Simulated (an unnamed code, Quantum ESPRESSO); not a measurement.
## BAs (zinc blende): bulk modulus from a few volumes

How stiff is zinc blende BAs under hydrostatic load? Each row scales the relaxed cell evenly and relaxes the atoms. The phase is followed to these pressures whether or not it stays the stable one.

Calculated with the unnamed code, PBEsol, PAW files of the set soft_1, cutoff 600 eV, Fermi–Dirac smearing 0.02 eV, k-mesh 10×10×10, no spin polarisation, no spin-orbit coupling.

Reference cell, relaxed at zero pressure with PBEsol (F-43m): a = 3.3712 Å, b = 3.3712 Å, c = 3.3712 Å, α = 60.00°, β = 60.00°, γ = 60.00°.

```
atom       x       y       z
  As  0.7500  0.7500  0.7500
   B  0.0000  0.0000  0.0000
```

| V (Å³/atom) | V/V0 | P (GPa) | E − E0 (meV/atom) |
| --- | --- | --- | --- |
| 12.7332 | 0.9400 | 9.854 | 23.7 |
| 13.0041 | 0.9600 | 6.231 | 10.2 |
| 13.2750 | 0.9800 | 2.960 | 2.5 |
| 13.8169 | 1.0200 | −2.666 | 2.3 |
| 14.3587 | 1.0600 | −7.253 | 19.3 |

V0 = 13.5460 Å³ an atom, where the residual pressure P0 is +0.004 GPa. **Question.** Fit the Birch–Murnaghan law and give the pressure and the energy at V = 14.0878 Å³ an atom, a row left out above.

With the Eulerian strain f = ½[(V0/V)^(2/3) − 1] and F = (P − P0)/[3f(1 + 2f)^(5/2)], the third-order law is the line F = B0 + (3/2) B0 (B′ − 4) f.

| f | F (GPa) |
| --- | --- |
| 0.02106 | 140.64 |
| 0.01380 | 140.56 |
| 0.00678 | 140.48 |
| −0.00656 | 140.29 |
| −0.01905 | 139.94 |

A straight line through the 5 rows: the means are 0.003206 for f and 140.38 for F, Σ(Δx)² = 0.001034 and ΣΔxΔy = 0.01758, so the slope is 0.01758/0.001034 = 16.992 and the intercept 140.38 − (16.992)(0.003206) = 140.33.

Hence B0 = 140.3 GPa and B′ = 4 + (17.0)/(1.5 × 140.3) = 4.08. For the withheld volume f = −0.01290, F = 140.11 GPa and P = −5.08 GPa. The run itself gives −5.08 GPa, so the estimate misses by 0.00 GPa, a rounding's worth.

Integrating the same law gives E − E0 = (9/2) B0 V0 f²[1 + (B′ − 4) f] + P0(V0 − V), with 1 GPa Å³ = 6.2415 meV: 8.9 meV an atom. The run itself gives 8.9 meV, so the estimate misses by 0.0 meV, a rounding's worth.

The same fit over all rows at other levels or in other programs gives B0 = 141 GPa with PBEsol (Quantum ESPRESSO, GBRV).

The calculation is for a static lattice, while measurements hold thermal and zero-point motion.

Measured cost of this study's runs, whether or not they are used above (PBEsol, BAs, 2 atoms, k-mesh 10×10×10), on shared hosts:

| program | run | cutoff | hardware | runs | wall time |
| --- | --- | --- | --- | --- | --- |
| unnamed code | cell relaxation | 600 eV | 8 threads of Arm Neoverse N1 | 1 | 3.9 s |
| unnamed code | relaxation of atoms and bands | 600 eV | 8 threads of Arm Neoverse N1 | 7 | 2.6 to 3.1 s each |

[Logs are printed without paths, hosts, clocks, repeated set-up lines and the standing remarks that a program may print on its own settings, such as how far it seeks lower states.]

[This study's Quantum ESPRESSO runs used version 7.5.]
